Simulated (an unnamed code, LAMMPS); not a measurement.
# A ladder of settings on amorphous 63SiO2-37Rb2O (mol %) (105 atoms), part 3 of 4

Aim: see how far forces, energy, pressure and gap of amorphous 63SiO2-37Rb2O (mol %) (105 atoms) move when the settings change, and what each change costs. A setting counts as converged where the r.m.s. difference of forces stays under 1 % of the r.m.s. force.

unnamed code; Kohn-Sham DFT, PBE, PAW (set soft_2), plane waves.

The cell: 22 Si, 26 Rb and 57 O. The quench rate of 100 K/ps is many orders above laboratory rates. The starting topology of bonds comes from the classical model. The Brillouin zone is sampled at Γ only, in a cell whose shortest periodic width is 12 Å.

So far. Step 6 (Accuracy high): Forces differ from the reference by 0.008 meV/Å r.m.s., 0.0013 % of their size, well within a tolerance of 1 %. Step 7 (Spin polarised): Forces differ from the reference by 0.011 meV/Å r.m.s., 0.0017 % of their size. The run ended on the unpolarised solution; from a start without moments that doesn't show that none is preferred.

## 8. Cutoff 300 eV

The basis is cut, and this run measures the price in accuracy. It goes from 420 to 300 eV.

input.yaml reads:

```yaml
crystal:
  lattice:
    - [11.98206, 0.0, 0.0]
    - [0.0, 11.98206, 0.0]
    - [0.0, 0.0, 11.98206]
  atoms:
    [... the 105 atom lines of step 3 ...]
kpoints:
  mp_grid: { grid: [1, 1, 1] }
hamiltonian:
  xc: pbe
scf:
  occupations: { method: fermi_dirac, width: 0.025 }
output:
  forces: true
  stress: true
  populations: true
  dos:
    method: { smearing: { sigma: 0.1 } }
    de: 0.1
    projected: { site_lists: { O: [O], Rb: [Rb], Si: [Si] } }
  eigenvalues: true
basis:
  ecutwfc: "300 eV"
```

Launch:

```
$ dft run input.yaml --threads 4 --pin off --max-ram 8192MiB --backend cpu --events-out ev --progress --plain --runs-dir out
```

Numbers of over 12 decimals in the logs are rounded to 6 here.

What it wrote:

```text
[...]
Crystal: 105 atoms, lattice volume = 1720.262 Å³
Basis set: ecut = 300 eV, 20341 PW (Γ), exchange–correlation on 144×144×144 points (8 copies of the dense FFT grid, shifted against one another)
Bands: 437, of which v1, the nominal top of the filled ones, is band 332 counted from 1 (331 counted from 0)
Symmetry: 1 space group operations
[...]
k-points: 1
[...]
SCF iter   1: F=—  HF=-131352.557713 eV  |F-HF|=—  |Δ(HF+E_count)|=         —  Δρ=1.52e-2  dr2=1.19e0  ethr=1.77e-3  ⟨swp⟩=6.0  Hψ=1900  notcnv=0  defer=88
[...]
SCF iter  10: F=-131352.542774 eV  HF=-131352.542774 eV  |F-HF|=1.86e-9  |Δ(HF+E_count)|=   1.10e-7  Δρ=1.35e-6  dr2=4.16e-8  ethr=1.51e-11  ⟨swp⟩=13.0  Hψ=2660  notcnv=0
SCF 1 converged in 10 iterations: F = -131352.542774 eV  dr2 = 4.16e-8
[...]
SCF converged after 10 iterations
Free energy (F): -131352.542774 eV
[...]
Internal energy: -131352.542774 eV  (E = F + TS)
E sigma→0 (E₀):  -131352.542774 eV
Fermi energy:    6.874217 eV
[...]
--- Forces (eV/Å), atoms counted from 1 ---
  atom   1  Si     0.29477680    -0.77551477     0.36930856
  atom   2  Si     1.67099100    -0.00904104    -0.33508642
  atom   3  Si     0.38194522    -0.84188386     0.34554052
  atom   4  Si    -1.75842840    -0.36562247     1.27920978
  atom   5  Si    -0.10723817    -0.74737723    -0.13942501
  atom   6  Si     1.03621181     0.43913008     1.31948403
  atom   7  Si     0.91324908    -0.85573572    -0.58989109
  atom   8  Si    -0.43824813     0.41142451    -0.20227502
  atom   9  Si    -1.20892091     0.36212310     1.60705546
  atom  10  Si     1.27671932     0.86684218    -0.09551463
  atom  11  Si     0.02555718     0.52857436    -1.02380795
  atom  12  Si    -0.67804220     0.30009103    -1.85530353
  atom  13  Si     0.12854950     0.57900485    -0.74022673
  atom  14  Si     0.27440318     0.59380679    -0.23368410
[...]
atom 104  O      0.93904762     0.17451658    -0.03472711
  atom 105  O      0.14531968     0.05738245    -1.24594959
  max |Σ_I F_I| component: 2.62e-4 eV/Å
--- Stress (GPa, compression-positive) ---
        4.929140      -0.381991       0.651693
       -0.381991       6.347294      -0.072357
        0.651693      -0.072357       5.408668
  P = ⅓ Tr σ = 5.5617 GPa (55.617 kbar)
--- Band table (eV) ---
[...]
--- Löwdin populations: 105 sites ---
  site symbol       q [e]
     0     Si      2.2831
     1     Si      2.2217
     2     Si      2.3889
[...]
104      O      7.0584
  spilling = 0.010590 (of n_electrons = 664.000000)
```

Elapsed: 12 s, on 4 threads of Intel Xeon Platinum 8488C (Sapphire Rapids), shared host; peak memory 1.7 GiB; 45 s of CPU time.

Forces differ from the reference by 13 meV/Å r.m.s., 2.1 % of their size, over a tolerance of 1 %; the energy by +241 meV/atom, the pressure by -0.15 GPa and the gap by -0.013 eV. The setting is coarser than the default on purpose.

## 9. Functional r2SCAN (500 eV)

The meta-GGA r2SCAN uses the kinetic energy density as well as the density and its gradient. Besides, the cutoff goes from 420 to 500 eV.

This step: Kohn-Sham DFT, r2SCAN, PAW (set soft_2), plane waves (unnamed code).

input.yaml, the sections that differ from step 8:

```yaml
hamiltonian:
  xc: r2scan
output:
  forces: true
  stress: true
  populations: true
  dos:
    method: { smearing: { sigma: 0.08 } }
    de: 0.1
    projected: { site_lists: { O: [O], Rb: [Rb], Si: [Si] } }
  eigenvalues: true
# crystal, kpoints, scf: as in step 8
# basis: removed
```

What it wrote:

```text
[...]
Crystal: 105 atoms, lattice volume = 1720.262 Å³
Basis set: ecut = 500 eV, 43723 PW (Γ), exchange–correlation on 360×360×360 points (64 copies of the dense FFT grid, shifted against one another)
Bands: 437, of which v1, the nominal top of the filled ones, is band 332 counted from 1 (331 counted from 0)
Symmetry: 1 space group operations
[...]
k-points: 1
[...]
SCF iter   1: F=—  HF=-131806.794045 eV  |F-HF|=—  |Δ(HF+E_count)|=         —  Δρ=6.81e-3  dr2=8.22e-1  dr2_τ=6.32e0  ethr=1.77e-3  ⟨swp⟩=7.0  Hψ=2156  notcnv=0  defer=79
[...]
SCF iter   9: F=—  HF=-131809.458863 eV  |F-HF|=—  |Δ(HF+E_count)|=   2.83e-6  Δρ=3.27e-6  dr2=2.58e-7  dr2_τ=1.89e-8  ethr=3.40e-10  ⟨swp⟩=2.0  Hψ=645  notcnv=0  defer=96
SCF iter  10: F=-131809.458864 eV  HF=-131809.458864 eV  |F-HF|=6.93e-9  |Δ(HF+E_count)|=   5.44e-7  Δρ=2.59e-6  dr2=9.67e-8  dr2_τ=1.21e-8  ethr=1.51e-11  ⟨swp⟩=15.0  Hψ=2839  notcnv=0
SCF 1 converged in 10 iterations: F = -131809.458864 eV  dr2 = 9.67e-8
[...]
SCF converged after 10 iterations
Free energy (F): -131809.458864 eV
[...]
Internal energy: -131809.458864 eV  (E = F + TS)
E sigma→0 (E₀):  -131809.458864 eV
Fermi energy:    6.773069 eV
[...]
Σ components = -131809.458864   (vs F -131809.458864, Δ=0.00e0)
--- Forces (eV/Å), atoms counted from 1 ---
  atom   1  Si     0.28613626    -0.82108302     0.43135602
  atom   2  Si     1.69981724    -0.00361267    -0.35498356
  atom   3  Si     0.33855448    -0.98516838     0.29391459
  atom   4  Si    -1.80879379    -0.32787382     1.22922974
[...]
atom 105  O      0.10254370    -0.04045876    -0.77778424
  max |Σ_I F_I| component: 8.62e-5 eV/Å
--- Stress (GPa, compression-positive) ---
        1.722551      -0.399678       0.763737
       -0.399679       3.187665      -0.080391
        0.763737      -0.080391       2.169276
  P = ⅓ Tr σ = 2.3598 GPa (23.598 kbar)
--- Band table (eV) ---
[...]
--- Löwdin populations: 105 sites ---
  site symbol       q [e]
     0     Si      2.2283
     1     Si      2.1700
     2     Si      2.3355
[...]
104      O      7.0752
  spilling = 0.010995 (of n_electrons = 664.000000)
```

Wall time 43 s (4 threads); peak memory 4.8 GiB.

Forces differ from the reference by 159 meV/Å r.m.s., 25 % of their size; the pressure by -3.4 GPa and the gap by +0.47 eV. It took 43 s and 10 cycles; the reference's time can't be set against it, since the two runs asked for unlike analyses.

## 10. Functional PBEsol

PBEsol restores the gradient expansion of exchange for slowly varying densities and usually gives shorter bonds in solids than PBE.

This step: Kohn-Sham DFT, PBEsol, PAW (set soft_2), plane waves (unnamed code).

input.yaml, as its differences from that of step 9:

```diff
@@ -10,3 +10,3 @@
 hamiltonian:
-  xc: r2scan
+  xc: pbesol
 scf:
@@ -18,3 +18,3 @@
   dos:
-    method: { smearing: { sigma: 0.08 } }
+    method: { smearing: { sigma: 0.15 } }
     de: 0.1
```

What it wrote:

```text
[...]
Crystal: 105 atoms, lattice volume = 1720.262 Å³
Basis set: ecut = 420 eV, 33401 PW (Γ), exchange–correlation on 162×162×162 points (8 copies of the dense FFT grid, shifted against one another)
Bands: 437, of which v1, the nominal top of the filled ones, is band 332 counted from 1 (331 counted from 0)
Symmetry: 1 space group operations
[...]
k-points: 1
[...]
SCF iter   1: F=—  HF=-129383.073988 eV  |F-HF|=—  |Δ(HF+E_count)|=         —  Δρ=1.12e-2  dr2=1.86e0  ethr=1.77e-3  ⟨swp⟩=6.0  Hψ=1910  notcnv=0  defer=90
[...]
SCF iter   9: F=—  HF=-129382.595292 eV  |F-HF|=—  |Δ(HF+E_count)|=   2.56e-6  Δρ=7.16e-6  dr2=8.26e-7  ethr=4.35e-10  ⟨swp⟩=2.0  Hψ=647  notcnv=0  defer=96
SCF iter  10: F=-129382.595292 eV  HF=-129382.595292 eV  |F-HF|=7.34e-8  |Δ(HF+E_count)|=   2.54e-7  Δρ=1.71e-6  dr2=7.33e-8  ethr=1.51e-11  ⟨swp⟩=15.0  Hψ=2949  notcnv=0
SCF 1 converged in 10 iterations: F = -129382.595292 eV  dr2 = 7.33e-8
[...]
SCF converged after 10 iterations
Free energy (F): -129382.595292 eV
[...]
Internal energy: -129382.595292 eV  (E = F + TS)
E sigma→0 (E₀):  -129382.595292 eV
Fermi energy:    6.769257 eV
[...]
Σ components = -129382.595292   (vs F -129382.595292, Δ=0.00e0)
--- Forces (eV/Å), atoms counted from 1 ---
  atom   1  Si     0.25074112    -0.78240369     0.37284513
  atom   2  Si     1.64167663    -0.01107146    -0.33444828
  atom   3  Si     0.36003759    -0.83819270     0.31885621
  atom   4  Si    -1.75416453    -0.33373235     1.26527845
[...]
atom 105  O      0.18912306     0.04411693    -1.15906589
  max |Σ_I F_I| component: 4.41e-5 eV/Å
--- Stress (GPa, compression-positive) ---
        2.219556      -0.393324       0.678504
       -0.393324       3.637246      -0.055247
        0.678504      -0.055247       2.617566
  P = ⅓ Tr σ = 2.8248 GPa (28.248 kbar)
--- Band table (eV) ---
[...]
--- Löwdin populations: 105 sites ---
  site symbol       q [e]
     0     Si      2.3250
     1     Si      2.2632
     2     Si      2.4287
[...]
104      O      7.0287
  spilling = 0.011529 (of n_electrons = 664.000000)
```

Run time: 19 s. Hardware: 4 threads; peak memory 2.4 GiB; 71 s of CPU time.

Forces differ from the reference by 54 meV/Å r.m.s., 8.6 % of their size; the pressure by -2.9 GPa and the gap by +0.064 eV.

## 11. Functional revPBE

This functional strengthens the gradient correction of exchange, which tends to weaken binding against PBE.

This step: Kohn-Sham DFT, revPBE, PAW (set soft_2), plane waves (unnamed code).

input.yaml, the sections that differ from step 10:

```yaml
hamiltonian:
  xc: revpbe
output:
  forces: true
  stress: true
  populations: intrinsic
  dos:
    method: { smearing: { sigma: 0.1 } }
    de: 0.1
    projected: { site_lists: { O: [O], Rb: [Rb], Si: [Si] } }
  eigenvalues: true
# crystal, kpoints, scf: as in step 10
```

What it wrote:

```text
[...]
Crystal: 105 atoms, lattice volume = 1720.262 Å³
Basis set: ecut = 420 eV, 33401 PW (Γ), exchange–correlation on 162×162×162 points (8 copies of the dense FFT grid, shifted against one another)
Bands: 437, of which v1, the nominal top of the filled ones, is band 332 counted from 1 (331 counted from 0)
Symmetry: 1 space group operations
[...]
k-points: 1
[...]
SCF iter   1: F=—  HF=-131620.596690 eV  |F-HF|=—  |Δ(HF+E_count)|=         —  Δρ=3.40e-3  dr2=2.76e-1  ethr=1.77e-3  ⟨swp⟩=7.0  Hψ=2155  notcnv=0  defer=73
[...]
SCF iter   9: F=—  HF=-131620.580007 eV  |F-HF|=—  |Δ(HF+E_count)|=   7.22e-9  Δρ=2.41e-6  dr2=1.24e-7  ethr=2.53e-10  ⟨swp⟩=2.0  Hψ=616  notcnv=0  defer=96
SCF iter  10: F=-131620.580007 eV  HF=-131620.580007 eV  |F-HF|=2.60e-8  |Δ(HF+E_count)|=   6.27e-8  Δρ=1.85e-6  dr2=4.89e-8  ethr=1.51e-11  ⟨swp⟩=15.0  Hψ=2537  notcnv=0
SCF 1 converged in 10 iterations: F = -131620.580007 eV  dr2 = 4.89e-8
[...]
SCF converged after 10 iterations
Free energy (F): -131620.580007 eV
[...]
Internal energy: -131620.580007 eV  (E = F + TS)
E sigma→0 (E₀):  -131620.580007 eV
Fermi energy:    7.127538 eV
[...]
Σ components = -131620.580007   (vs F -131620.580007, Δ=0.00e0)
--- Forces (eV/Å), atoms counted from 1 ---
  atom   1  Si     0.29380761    -0.78870446     0.36920650
  atom   2  Si     1.66738657    -0.00883083    -0.33675259
  atom   3  Si     0.36043201    -0.88438729     0.32187851
  atom   4  Si    -1.77214448    -0.36101864     1.26285174
[...]
atom 105  O      0.10751945     0.06033909    -1.33496621
  max |Σ_I F_I| component: 1.99e-5 eV/Å
--- Stress (GPa, compression-positive) ---
        7.360353      -0.407106       0.649203
       -0.407106       8.757721      -0.087313
        0.649203      -0.087313       7.862794
  P = ⅓ Tr σ = 7.9936 GPa (79.936 kbar)
--- Band table (eV) ---
[...]
--- intrinsic populations: 105 sites ---
  site symbol       q [e]
     0     Si      2.3016
     1     Si      2.2407
     2     Si      2.4096
[...]
104      O      7.2069
  spilling = 0.000000 (of n_electrons = 664.000000)
```

The job ended after 21 s (4 threads; peak memory 2.4 GiB).

Forces differ from the reference by 42 meV/Å r.m.s., 6.7 % of their size; the pressure by +2.3 GPa and the gap by +0.19 eV.

## 12. Changed: scf.initial_density.chi_scale = 0.0

Changed here: scf.initial_density.chi_scale = 0.0.

This step: Kohn-Sham DFT, PBE, PAW (set soft_2), plane waves (unnamed code).

input.yaml, the sections that differ from step 11:

```yaml
hamiltonian:
  xc: pbe
scf:
  occupations: { method: fermi_dirac, width: 0.025 }
  initial_density: { chi_scale: 0.0 }
output:
  forces: true
  stress: true
  populations: true
  dos:
    method: { smearing: { sigma: 0.15 } }
    de: 0.1
    projected: { site_lists: { O: [O], Rb: [Rb], Si: [Si] } }
  eigenvalues: true
# crystal, kpoints: as in step 11
```

What it wrote:

```text
[...]
Crystal: 105 atoms, lattice volume = 1720.262 Å³
Basis set: ecut = 420 eV, 33401 PW (Γ), exchange–correlation on 162×162×162 points (8 copies of the dense FFT grid, shifted against one another)
Bands: 437, of which v1, the nominal top of the filled ones, is band 332 counted from 1 (331 counted from 0)
Symmetry: 1 space group operations
[...]
k-points: 1
[...]
SCF iter   1: F=—  HF=-131494.016958 eV  |F-HF|=—  |Δ(HF+E_count)|=         —  Δρ=1.41e-1  dr2=3.67e2  ethr=3.10e-3  ⟨swp⟩=6.0  Hψ=1897  notcnv=0  defer=68
[...]
SCF iter  12: F=—  HF=-131377.851346 eV  |F-HF|=—  |Δ(HF+E_count)|=   3.45e-7  Δρ=6.03e-6  dr2=5.22e-7  ethr=2.34e-10  ⟨swp⟩=2.0  Hψ=647  notcnv=0  defer=96
SCF iter  13: F=-131377.851346 eV  HF=-131377.851346 eV  |F-HF|=5.09e-9  |Δ(HF+E_count)|=   7.11e-8  Δρ=1.58e-6  dr2=4.62e-8  ethr=1.51e-11  ⟨swp⟩=16.0  Hψ=2918  notcnv=0
SCF 1 converged in 13 iterations: F = -131377.851346 eV  dr2 = 4.62e-8
[...]
SCF converged after 13 iterations
Free energy (F): -131377.851346 eV
[...]
Internal energy: -131377.851346 eV  (E = F + TS)
E sigma→0 (E₀):  -131377.851346 eV
Fermi energy:    6.881592 eV
[...]
Σ components = -131377.851346   (vs F -131377.851346, Δ=0.00e0)
--- Forces (eV/Å), atoms counted from 1 ---
  atom   1  Si     0.28648426    -0.77829436     0.37075855
  atom   2  Si     1.65606099    -0.00600677    -0.33497920
  atom   3  Si     0.36872683    -0.87402149     0.31704422
  atom   4  Si    -1.75533853    -0.35605156     1.25834463
[...]
atom 105  O      0.13620695     0.04690221    -1.23782227
  max |Σ_I F_I| component: 5.07e-5 eV/Å
--- Stress (GPa, compression-positive) ---
        5.082533      -0.397685       0.665639
       -0.397685       6.491059      -0.077798
        0.665639      -0.077798       5.557704
  P = ⅓ Tr σ = 5.7104 GPa (57.104 kbar)
--- Band table (eV) ---
[...]
--- Löwdin populations: 105 sites ---
  site symbol       q [e]
     0     Si      2.2982
     1     Si      2.2368
     2     Si      2.4034
[...]
104      O      7.0443
  spilling = 0.011225 (of n_electrons = 664.000000)
```

Run time: 22 s. Hardware: 4 threads; peak memory 2.3 GiB; 82 s of CPU time.

Forces differ from the reference by 0.014 meV/Å r.m.s., 0.0023 % of their size, well within a tolerance of 1 %.

## 13. All settings compared

Each row is set against the plane-wave reference (Kohn-Sham DFT, PBE, PAW (set soft_2), plane waves; r.m.s. force component 0.627 eV/Å). Energies are set beside the reference only for runs with its functional, potentials and electron count. The program adds a Pulay correction for the finite basis to its stress, so pressure follows the cutoff otherwise than in a code without one. Times are for 4 threads of Intel Xeon Platinum 8488C (Sapphire Rapids), shared host. The reference's time includes ELF and grids, which some other runs skip.

```
                                run  Δ force, r.m.s. (meV/Å)  share of r.m.s. force (%)  Δ energy (meV/atom)  Δ pressure (GPa)  Δ gap (eV)  cycles     time  host memory (GiB)
                          reference                        -                          -                    -                 -           -      10     22 s                2.4
           support functions medium                    0.476                     0.0759                -4.30            0.0022     -0.0012      16  2.7 min                4.3
                      cutoff 200 eV                      219                       35.0                 3624              2.93      -0.188      11    8.6 s                1.1
                      accuracy high                    0.008                     0.0013                    0                 0           0      12     21 s                2.5
                   spin polarised §                    0.011                     0.0017                    0                 0           0      15     28 s                3.6
                      cutoff 300 eV                     13.3                       2.13                  241            -0.149     -0.0127      10     12 s                1.7
         functional r2SCAN (500 eV)                      159                       25.4                    -             -3.35       0.470      10     43 s                4.8
                  functional PBEsol                     54.0                       8.62                    -             -2.89      0.0635      10     19 s                2.4
                  functional revPBE                     42.1                       6.71                    -              2.28       0.186      10     21 s                2.4
scf.initial_density.chi_scale = 0.0                    0.014                     0.0023                    0                 0      1.0e-4      13     22 s                2.3
```

§ No starting moments were typed, so this run doesn't test for magnetism.

[end of part 3 of 4]

[Logs are printed without paths, hosts, clocks, repeated set-up lines and the standing remarks that a program may print on its own settings, such as how far it seeks lower states.]

[Hosts, paths, dates, database ids (printed as entryN), source tags and the programs' standing remarks are cut or masked in the printed files.]
